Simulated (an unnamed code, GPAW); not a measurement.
## A 13-layer slab of W(111): work function by functional and basis

How far do functional and basis move the work function of a 13-layer slab of W(111)?

Program: GPAW 26.7.0 and the unnamed code. Level of theory: unnamed-code plane waves; slab in vacuum with a dipole correction, relaxation, in the first sound run; inputs show where later runs differ. Results are calculated unless marked as measured.

## Step 1: Set-up

The cell holds 13 atoms: 13 W. Cell: a = 4.469 Å, b = 4.469 Å, c = 24.947 Å, α = 90.0°, β = 90.0°, γ = 60.0°. Vacuum lies along c.

As a file:

```cif
data_structure
_symmetry_space_group_name_H-M 'P 1'
_symmetry_Int_Tables_number 1
_cell_length_a 4.4689
_cell_length_b 4.4689
_cell_length_c 24.9466
_cell_angle_alpha 90.000
_cell_angle_beta 90.000
_cell_angle_gamma 60.000
_cell_volume 431.46
loop_
_atom_site_label
_atom_site_type_symbol
_atom_site_fract_x
_atom_site_fract_y
_atom_site_fract_z
_atom_site_occupancy
W1 W 0.00000 0.00000 0.28060 1
W2 W 0.33333 0.33333 0.31717 1
W3 W 0.66667 0.66667 0.35373 1
W4 W 0.00000 0.00000 0.39030 1
W5 W 0.33333 0.33333 0.42687 1
W6 W 0.66667 0.66667 0.46343 1
W7 W 0.00000 0.00000 0.50000 1
W8 W 0.33333 0.33333 0.53657 1
W9 W 0.66667 0.66667 0.57313 1
W10 W 0.00000 0.00000 0.60970 1
W11 W 0.33333 0.33333 0.64627 1
W12 W 0.66667 0.66667 0.68283 1
W13 W 0.00000 0.00000 0.71940 1
```

## Step 2: Relaxing the atoms

The atoms are relaxed first, since the surface dipole, and with it the work function, follows the positions of the outer layers. The lowest 6 atoms are held at bulk positions and keep their forces.

The input, input.yaml:

```yaml
crystal:
  lattice:
    - [4.4689148571, 0.0, 0.0]
    - [2.2344574285, 3.8701937936, 0.0]
    - [0.0, 0.0, 24.9465611038]
  atoms:
    - { symbol: W, position: [0.0, 0.0, 0.2805997977] }
    - { symbol: W, position: [0.3333333333, 0.3333333333, 0.3171664981] }
    - { symbol: W, position: [0.6666666667, 0.6666666667, 0.3537331985] }
    - { symbol: W, position: [0.0, 0.0, 0.3902998989] }
    - { symbol: W, position: [0.3333333333, 0.3333333333, 0.4268665992] }
    - { symbol: W, position: [0.6666666667, 0.6666666667, 0.4634332996] }
    - { symbol: W, position: [0.0, 0.0, 0.5] }
    - { symbol: W, position: [0.3333333333, 0.3333333333, 0.5365667004] }
    - { symbol: W, position: [0.6666666667, 0.6666666667, 0.5731334008] }
    - { symbol: W, position: [0.0, 0.0, 0.6097001011] }
    - { symbol: W, position: [0.3333333333, 0.3333333333, 0.6462668015] }
    - { symbol: W, position: [0.6666666667, 0.6666666667, 0.6828335019] }
    - { symbol: W, position: [0.0, 0.0, 0.7194002023] }
kpoints:
  mp_grid: { grid: [8, 8, 1] }
hamiltonian:
  xc: pbe
scf:
  occupations: { method: fermi_dirac, width: 0.1 }
efield:
  axis: 3
  dipole_correction: true
  ramp_width: 0.05
relax:
  f_tol: 0.02
  max_steps: 60
  constraints: [{ sites: [0, 1, 2, 3, 4, 5] }]
output:
  write_potential: true
  write_density: true
  volumetric_format: npy
```

The run is started by

```bash
$ dft run input.yaml --threads 4 --pin off --max-ram 8192MiB --backend cpu --events-out ev --progress --plain --runs-dir out
```

Numbers of over 12 decimals in the logs are rounded to 6 here.

What it wrote:

```text
Engine: dft, aarch64-unknown-linux-gnu
Pseudopotentials: kind: paw
Pseudopotential: W, paw, valence charge 14, recommended cutoff 420 eV (normal), W.paw
Functional definition: PBE
  parameter kappa = 0.804
  parameter beta = 0.066725
  exchange = pbe_x(kappa = kappa, mu = beta*pi^2/3)
  correlation = pbe_c(beta = beta)
Crystal: 13 atoms, lattice volume = 431.465 Å³
Basis set: ecut = 420 eV, 8465 PW (Γ), exchange–correlation on 60×60×360 points (8 copies of the dense FFT grid, shifted against one another)
Bands: 110, of which v1, the nominal top of the filled ones, is band 91 counted from 1 (90 counted from 0)
Symmetry: 6 space group operations
k-points: 10 of 64 (time reversal used)
Non-local potential: W, projectors of the file, l = 0: 3, l = 1: 2, l = 2: 2, l = 3: 1
PAW form: soft (Blöchl's): semilocal exchange-correlation on the pseudo side does not see the compensation charge
PAW one-centre angular grid: W, 590 points (default); XC on 64 Gauss nodes
Initial density: superposition of atomic densities (neutral atoms: chi_scale 0, normalization atom), corrected by the library's trained network
Initial wavefunctions: pseudopotential atomic-orbital guess
Functional: x = pbe(κ = 0.804, μ = 0.219515), c = pbe(β = 0.066725)
SCF iter   1: F=—  HF=-134994.349359 eV  |F-HF|=—  |Δ(HF+E_count)|=         —  Δρ=4.77e-3  dr2=1.86e-1  ethr=1.77e-3  p=0.000 e·Å  D=5.57e-14 V/Å  ΔV_dip=-0.00 eV  dr2_dipole=2.07e-7  V_vac-E_F(+/−)=4.16/4.16 eV  ⟨swp⟩=8.9  Hψ=5171  notcnv=0
efield: sawtooth ramp at fractional position 0.9750 (placed from the atoms, in the widest stretch of the axis that holds none; the zero of the levels goes with the place), width 0.0500; the density the first Hamiltonian is built on has a dipole p = 0.000 e·Å; the dipole correction subtracts the counter field D = 5.57e-14 V/Å, which shifts the + side's vacuum level by -0.00 eV against the − side's; the planar-averaged density in the ramp window peaks in size at 1.4e-4 e/Å³
preconditioner: auto → LDOS  [metal: Δε(μ)=0.028 eV  Ē_g=4.607 eV  σ=0.100 eV  W_gap=0.07  n_scr=96 (ndim 8)  ℏωp=15.8 eV  f_vac=0.443  D(μ)=9.15/eV (n_scr^D=68)  β→1.0]
SCF iter   2: F=—  HF=-134994.361892 eV  |F-HF|=—  |Δ(HF+E_count)|=   1.25e-2  Δρ=3.95e-3  dr2=1.61e-1  ethr=1.02e-4  p=0.000 e·Å  D=4.26e-6 V/Å  ΔV_dip=-0.00 eV  dr2_dipole=1.36e-7  V_vac-E_F(+/−)=3.96/3.96 eV  ⟨swp⟩=3.2  Hψ=2190  notcnv=0
SCF iter   3: F=—  HF=-134994.338948 eV  |F-HF|=—  |Δ(HF+E_count)|=   2.29e-2  Δρ=8.16e-4  dr2=5.39e-3  ethr=8.86e-5  p=0.000 e·Å  D=2.93e-6 V/Å  ΔV_dip=-0.00 eV  dr2_dipole=3.67e-8  V_vac-E_F(+/−)=3.98/3.98 eV  ⟨swp⟩=2.0  Hψ=1606  notcnv=0
SCF iter   4: F=—  HF=-134994.339409 eV  |F-HF|=—  |Δ(HF+E_count)|=   4.61e-4  Δρ=2.08e-4  dr2=3.38e-4  ethr=2.96e-6  p=0.000 e·Å  D=2.26e-6 V/Å  ΔV_dip=-0.00 eV  dr2_dipole=5.80e-9  V_vac-E_F(+/−)=3.96/3.96 eV  ⟨swp⟩=2.5  Hψ=1634  notcnv=0
SCF iter   5: F=—  HF=-134994.339494 eV  |F-HF|=—  |Δ(HF+E_count)|=   8.49e-5  Δρ=6.80e-5  dr2=3.54e-5  ethr=1.86e-7  p=0.000 e·Å  D=1.83e-6 V/Å  ΔV_dip=-0.00 eV  dr2_dipole=8.97e-10  V_vac-E_F(+/−)=3.95/3.95 eV  ⟨swp⟩=2.7  Hψ=1647  notcnv=0
SCF iter   6: F=-134994.339510 eV  HF=-134994.339509 eV  |F-HF|=9.56e-7  |Δ(HF+E_count)|=   1.54e-5  Δρ=2.23e-5  dr2=4.19e-6  ethr=5.49e-9  p=0.000 e·Å  D=1.21e-6 V/Å  ΔV_dip=-0.00 eV  dr2_dipole=4.00e-11  V_vac-E_F(+/−)=3.95/3.95 eV  ⟨swp⟩=15.7  Hψ=11851  notcnv=0
SCF 1 converged in 6 iterations: F = -134994.339510 eV  dr2 = 4.19e-6
  greatest PAW one-centre occupation: 1.000 electrons in one spin orbital (limit 2), on the W atom at site 1 (counted from 0), in its partial waves of l = 0
relax step   1: F+E_penalty+E_count = -134994.33951015 eV  Δ(F+E_penalty+E_count) = +0.000e0 eV  max|allowed force component| = 2.232e0 eV/Å  Δτ_max = 0.0000 Å  (6 SCF iters, dr2 threshold 1.00e-5 eV, accepted)
Initial density: handed on by an earlier stage of this run
Initial wavefunctions: those handed on with the density
iter 1 solved again at ethr=8.62e-4 eV; its pass at ethr=3.10e-3 eV (dr2=1.57e0 eV) is discarded
SCF iter   1: F=—  HF=-134994.788398 eV  |F-HF|=—  |Δ(HF+E_count)|=         —  Δρ=1.04e-2  dr2=1.94e0  ethr=8.62e-4  p=0.000 e·Å  D=9.84e-7 V/Å  ΔV_dip=-0.00 eV  dr2_dipole=7.88e-1  V_vac-E_F(+/−)=3.98/3.98 eV  ⟨swp⟩=1.6  Hψ=3892  notcnv=0
efield: sawtooth ramp at fractional position 0.9750 (handed on by an earlier solve), width 0.0500; the density the first Hamiltonian is built on has a dipole p = 0.000 e·Å; the dipole correction subtracts the counter field D = 9.84e-7 V/Å, which shifts the + side's vacuum level by -0.00 eV against the − side's; the planar-averaged density in the ramp window peaks in size at 4.6e-6 e/Å³
eigensolver tolerance schedule calibrated: the retry pair's looser diagonalisation under-reported the residual by θ = 0.19 (0.35/decade); ethr = c·dr2/N_el runs at the constant in force after the calibration composes with the one it found (an armed cap, an earlier calibration), c = 8.3e-3
preconditioner: auto → LDOS  [metal: Δε(μ)=0.007 eV  Ē_g=4.682 eV  σ=0.100 eV  W_gap=0.02  n_scr=96 (ndim 8)  ℏωp=15.8 eV  f_vac=0.450  D(μ)=7.99/eV (n_scr^D=56)  β→1.0]
SCF iter   2: F=—  HF=-134994.801586 eV  |F-HF|=—  |Δ(HF+E_count)|=   1.32e-2  Δρ=7.05e-3  dr2=1.01e0  ethr=8.88e-5  p=-0.006 e·Å  D=-2.46e-3 V/Å  ΔV_dip=0.06 eV  dr2_dipole=6.83e-2  V_vac-E_F(+/−)=3.96/3.90 eV  ⟨swp⟩=4.3  Hψ=3031  notcnv=0
SCF iter   3: F=—  HF=-134994.682161 eV  |F-HF|=—  |Δ(HF+E_count)|=   1.19e-1  Δρ=2.38e-3  dr2=6.73e-2  ethr=4.63e-5  p=-0.018 e·Å  D=-7.53e-3 V/Å  ΔV_dip=0.19 eV  dr2_dipole=3.17e-3  V_vac-E_F(+/−)=4.11/3.92 eV  ⟨swp⟩=3.0  Hψ=2708  notcnv=0
SCF iter   4: F=—  HF=-134994.674173 eV  |F-HF|=—  |Δ(HF+E_count)|=   7.99e-3  Δρ=4.67e-4  dr2=1.61e-3  ethr=3.08e-6  p=-0.021 e·Å  D=-8.70e-3 V/Å  ΔV_dip=0.22 eV  dr2_dipole=4.13e-4  V_vac-E_F(+/−)=4.13/3.91 eV  ⟨swp⟩=3.0  Hψ=2274  notcnv=0
SCF iter   5: F=—  HF=-134994.674352 eV  |F-HF|=—  |Δ(HF+E_count)|=   1.78e-4  Δρ=1.88e-4  dr2=3.48e-4  ethr=7.35e-8  p=-0.023 e·Å  D=-9.85e-3 V/Å  ΔV_dip=0.25 eV  dr2_dipole=3.45e-6  V_vac-E_F(+/−)=4.15/3.91 eV  ⟨swp⟩=3.1  Hψ=2374  notcnv=0
SCF iter   6: F=-134994.674355 eV  HF=-134994.674397 eV  |F-HF|=4.22e-5  |Δ(HF+E_count)|=   4.52e-5  Δρ=6.66e-5  dr2=6.20e-5  ethr=4.57e-9  p=-0.025 e·Å  D=-1.06e-2 V/Å  ΔV_dip=0.27 eV  dr2_dipole=1.21e-5  V_vac-E_F(+/−)=4.17/3.90 eV  ⟨swp⟩=13.6  Hψ=11675  notcnv=0
SCF 2 converged in 6 iterations: F = -134994.674355 eV  dr2 = 6.20e-5
[...]
SCF iter   3: F=—  HF=-134994.723925 eV  |F-HF|=—  |Δ(HF+E_count)|=   9.37e-3  Δρ=1.02e-3  dr2=1.36e-2  ethr=4.89e-5  p=-0.020 e·Å  D=-8.42e-3 V/Å  ΔV_dip=0.21 eV  dr2_dipole=2.55e-3  V_vac-E_F(+/−)=4.12/3.91 eV  ⟨swp⟩=2.0  Hψ=1559  notcnv=0
SCF iter   4: F=—  HF=-134994.722737 eV  |F-HF|=—  |Δ(HF+E_count)|=   1.19e-3  Δρ=2.50e-4  dr2=7.12e-4  ethr=7.47e-6  p=-0.020 e·Å  D=-8.48e-3 V/Å  ΔV_dip=0.21 eV  dr2_dipole=4.21e-5  V_vac-E_F(+/−)=4.12/3.91 eV  ⟨swp⟩=3.0  Hψ=1618  notcnv=0
SCF iter   5: F=—  HF=-134994.722623 eV  |F-HF|=—  |Δ(HF+E_count)|=   1.14e-4  Δρ=9.07e-5  dr2=7.67e-5  ethr=3.91e-7  p=-0.020 e·Å  D=-8.34e-3 V/Å  ΔV_dip=0.21 eV  dr2_dipole=2.15e-6  V_vac-E_F(+/−)=4.12/3.91 eV  ⟨swp⟩=3.0  Hψ=1751  notcnv=0
SCF iter   6: F=-134994.722612 eV  HF=-134994.722618 eV  |F-HF|=5.86e-6  |Δ(HF+E_count)|=   4.85e-6  Δρ=3.66e-5  dr2=1.11e-5  ethr=3.21e-8  p=-0.020 e·Å  D=-8.28e-3 V/Å  ΔV_dip=0.21 eV  dr2_dipole=7.39e-7  V_vac-E_F(+/−)=4.12/3.91 eV  ⟨swp⟩=15.1  Hψ=11581  notcnv=0
SCF 3 converged in 6 iterations: F = -134994.722612 eV  dr2 = 1.11e-5
relax step   3: F+E_penalty+E_count = -134994.72261209 eV  Δ(F+E_penalty+E_count) = -4.826e-2 eV  max|allowed force component| = 2.570e-1 eV/Å  Δτ_max = 0.0938 Å  (6 SCF iters, dr2 threshold 5.85e-5 eV, accepted)
[...]
relax step   4: F+E_penalty+E_count = -134994.72732079 eV  Δ(F+E_penalty+E_count) = -4.709e-3 eV  max|allowed force component| = 1.262e-1 eV/Å  Δτ_max = 0.0279 Å  (6 SCF iters, dr2 threshold 4.66e-6 eV, accepted)
[...]
relax step   5: F+E_penalty+E_count = -134994.72800434 eV  Δ(F+E_penalty+E_count) = -6.835e-4 eV  max|allowed force component| = 1.316e-2 eV/Å  Δτ_max = 0.0081 Å  (5 SCF iters, dr2 threshold 1.12e-6 eV, accepted)
iter 1 solved again at ethr=1.39e-10 eV; its pass at ethr=3.10e-3 eV (dr2=2.52e-7 eV) is discarded
SCF iter   1: F=—  HF=-134994.728067 eV  |F-HF|=—  |Δ(HF+E_count)|=         —  Δρ=5.74e-6  dr2=2.53e-7  ethr=1.39e-10  p=-0.020 e·Å  D=-8.47e-3 V/Å  ΔV_dip=0.21 eV  dr2_dipole=1.35e-9  V_vac-E_F(+/−)=4.12/3.91 eV  ⟨swp⟩=1.1  Hψ=2621  notcnv=0
efield: sawtooth ramp at fractional position 0.9750 (handed on by an earlier solve), width 0.0500; the density the first Hamiltonian is built on has a dipole p = -0.020 e·Å; the dipole correction subtracts the counter field D = -8.47e-3 V/Å, which shifts the + side's vacuum level by +0.21 eV against the − side's; the planar-averaged density in the ramp window peaks in size at 4.0e-6 e/Å³
preconditioner: auto → LDOS  [metal: Δε(μ)=0.097 eV  Ē_g=4.653 eV  σ=0.100 eV  W_gap=0.23  n_scr=96 (ndim 8)  ℏωp=15.8 eV  f_vac=0.447  D(μ)=8.32/eV (n_scr^D=56)  β→1.0]
SCF iter   2: F=—  HF=-134994.728005 eV  |F-HF|=—  |Δ(HF+E_count)|=   6.27e-5  Δρ=6.58e-6  dr2=5.01e-7  ethr=1.39e-10  p=-0.020 e·Å  D=-8.46e-3 V/Å  ΔV_dip=0.21 eV  dr2_dipole=9.36e-11  V_vac-E_F(+/−)=4.12/3.91 eV  ⟨swp⟩=3.0  Hψ=2287  notcnv=0
SCF iter   3: F=-134994.728004 eV  HF=-134994.728005 eV  |F-HF|=1.37e-8  |Δ(HF+E_count)|=   4.96e-8  Δρ=1.31e-6  dr2=1.75e-8  ethr=5.49e-11  p=-0.020 e·Å  D=-8.45e-3 V/Å  ΔV_dip=0.21 eV  dr2_dipole=2.55e-10  V_vac-E_F(+/−)=4.12/3.91 eV  ⟨swp⟩=10.8  Hψ=8540  notcnv=0
SCF 6 converged in 3 iterations: F = -134994.728004 eV  dr2 = 1.75e-8
relax step   6: F+E_penalty+E_count = -134994.72800450 eV  Δ(F+E_penalty+E_count) = -1.576e-7 eV  max|allowed force component| = 1.315e-2 eV/Å  Δτ_max = 0.0000 Å  (3 SCF iters, accepted)
NSCF: frozen V_eff on 10 k-points
the band table was solved once a step of the walk had ended and its energy, with any forces and stress, was formed, with the checks that follow a solve (4860 applications of the Hamiltonian). They found nothing against the state; the energy, forces and stress were not computed again (output.eigenvalues in the input reference)
WARN: The output density's exchange-correlation potential varies sharply where the density is thin. Do not read a vacuum level from v_tot or v_xc, or from such a field of the output density. On a cell that repeats whose density bears no net charge and no dipole along the vacuum's axis use v_es (v_loc + v_h of the components); under efield.dipole_correction with no amplitude use v_es + v_field, which holds any externa [...]
SCF converged after 3 iterations
Free energy (F): -134994.728004 eV
Harris-Foulkes:  -134994.728005 eV  (|F-HF|=1.37e-8)
Internal energy: -134994.454574 eV  (E = F + TS)
E sigma→0 (E₀):  -134994.591289 eV
Entropy (-TS):   -0.273430 eV (-21.033 meV/atom)
Fermi energy:    8.701626 eV
Dipole field:    D = -0.008469 V/Å  (p = -0.020193 e·Å, saw-weighted, corrected)
Work function:   Φ+ = 4.1223 eV   Φ− = 3.9110 eV
Levels:          The Fermi level and band energies are counted from a zero that moves with the ramp; work functions are not
--- Per-component energies (eV) ---
  E_band       = -3548.228341
  E_kinetic    = 5832.389352
  E_local      = -204406.589763  (includes V_loc(G=0)·N_el)
  E_nonlocal   = 14.861477
  E_hartree    = 99862.554241
  E_xc         = -3458.916654
  E_vxc        = -3089.355855  (∫ρ·V_xc dr)
  E_paw        = -111312.825480  (= ΣΔE_a)
  E_vpaw       = -1624.672043  (= ΣTr[D̂ρ^β])
  E_aug_tail   = -0.000760  (compensation charges beyond the density's cutoff)
  E_efield     = 0.000086  (sawtooth field / dipole correction)
  E_vefield    = 0.034445  (∫n·V_field dr)
  E_ewald      = 78474.072928
  E_smearing   = -0.273430  (= −TS)
  E_closure    = 0.000000  (closes the sum)
  Σ components = -134994.728004   (vs F -134994.728004, Δ=0.00e0)
--- Forces (eV/Å), atoms counted from 1 ---
  atom   1  W      0.00000000    -0.00000000     2.22790222
  atom   2  W      0.00000000     0.00000000    -0.18253790
  atom   3  W     -0.00000000     0.00000000    -1.23340854
  atom   4  W     -0.00000000     0.00000000    -1.03364493
  atom   5  W     -0.00000000     0.00000000    -0.04296830
  atom   6  W      0.00000000     0.00000000     0.26160015
  atom   7  W     -0.00000000    -0.00000000    -0.00083696
  atom   8  W      0.00000000    -0.00000000     0.00071178
  atom   9  W      0.00000000    -0.00000000     0.00322165
  atom  10  W      0.00000000     0.00000000     0.00316835
  atom  11  W      0.00000000    -0.00000000     0.00479188
  atom  12  W      0.00000000     0.00000000     0.00521413
  atom  13  W     -0.00000000     0.00000000    -0.01315233
  max |Σ_I F_I| component: 6.12e-5 eV/Å
--- Band table (eV; the first three rows and the last of 10) ---
  k-point 0: bands = [... 87 lower, 7.6710, 7.6710, 7.8078, 8.0978, 8.7968, 9.8244, 10.3001, 10.3001, ... 15 higher]
  k-point 1: bands = [... 87 lower, 7.7216, 7.8259, 8.0575, 8.1905, 8.8815, 9.8252, 10.1014, 10.1108, ... 15 higher]
  k-point 2: bands = [... 87 lower, 8.0538, 8.1685, 8.4415, 8.6587, 9.0891, 9.2541, 9.2544, 9.7105, ... 15 higher]
  k-point 9: bands = [... 87 lower, 7.9166, 8.0558, 8.1584, 8.2254, 8.5440, 8.9223, 9.2429, 9.3961, ... 15 higher]
--- Relaxed structure (6 steps of the walk, 6 accepted, 0 SCFs on fresh bases) ---
  F+E_penalty+E_count = -134994.72800450 eV   max|allowed force component| = 1.315e-2 eV/Å
  atoms:
    - { symbol: W, position: [0.0, 0.0, 0.2805997977] }
    - { symbol: W, position: [0.333333, 0.333333, 0.3171664981] }
    - { symbol: W, position: [0.666667, 0.666667, 0.3537331985] }
    - { symbol: W, position: [0.0, 0.0, 0.3902998989] }
    - { symbol: W, position: [0.333333, 0.333333, 0.4268665992] }
    - { symbol: W, position: [0.666667, 0.666667, 0.4634332996] }
    - { symbol: W, position: [8.840644214626316e-19, 0, 0.501235] }
    - { symbol: W, position: [0.333333, 0.333333, 0.538711] }
    - { symbol: W, position: [0.666667, 0.666667, 0.576471] }
    - { symbol: W, position: [1.668024620722517e-18, 0, 0.612031] }
    - { symbol: W, position: [0.333333, 0.333333, 0.654380] }
    - { symbol: W, position: [0.666667, 0.666667, 0.683552] }
    - { symbol: W, position: [-4.50303512798572e-18, 0, 0.713108] }
```

Elapsed: 2.4 min, on 4 threads of Arm Neoverse N1, shared host; peak memory 1.3 GiB.

Step by step:

```
step  energy less that of the first step (eV)  largest force component (eV/Å)
   1                                   0.0000                          2.2321
   2                                  -0.3348                          0.9673
   3                                  -0.3831                          0.2570
   4                                  -0.3878                          0.1262
   5                                  -0.3885                          0.0132
   6                                  -0.3885                          0.0132
```

Forces are held to the 6 operations that the run works with; a distortion that breaks them can't arise in this run.

The atoms that moved most (Å):

```
atom     dx     dy      dz  length
 W11  0.000  0.000   0.202   0.202
 W13  0.000  0.000  -0.157   0.157
  W9  0.000  0.000   0.083   0.083
 W10  0.000  0.000   0.058   0.058
  W8  0.000  0.000   0.053   0.053
  W7  0.000  0.000   0.031   0.031
 W12  0.000  0.000   0.018   0.018
```

Numbers from this step:

```
free energy             : -134994.7280 eV
smearing term TS        : 0.2734 eV
symmetry operations     : 6
upper work function     : 4.122 eV
lower work function     : 3.911 eV
dipole along the normal : -0.02019 e·Å
dipole field            : -0.008469 V/Å
vacuum level above      : 12.82 eV
vacuum level below      : 12.61 eV
```

[end of part 1 of 4]

[Logs are printed without paths, hosts, clocks, repeated set-up lines and the standing remarks that a program may print on its own settings, such as how far it seeks lower states.]

[Hosts, paths, dates, database ids (printed as entryN), source tags and the programs' standing remarks are cut or masked in the printed files.]
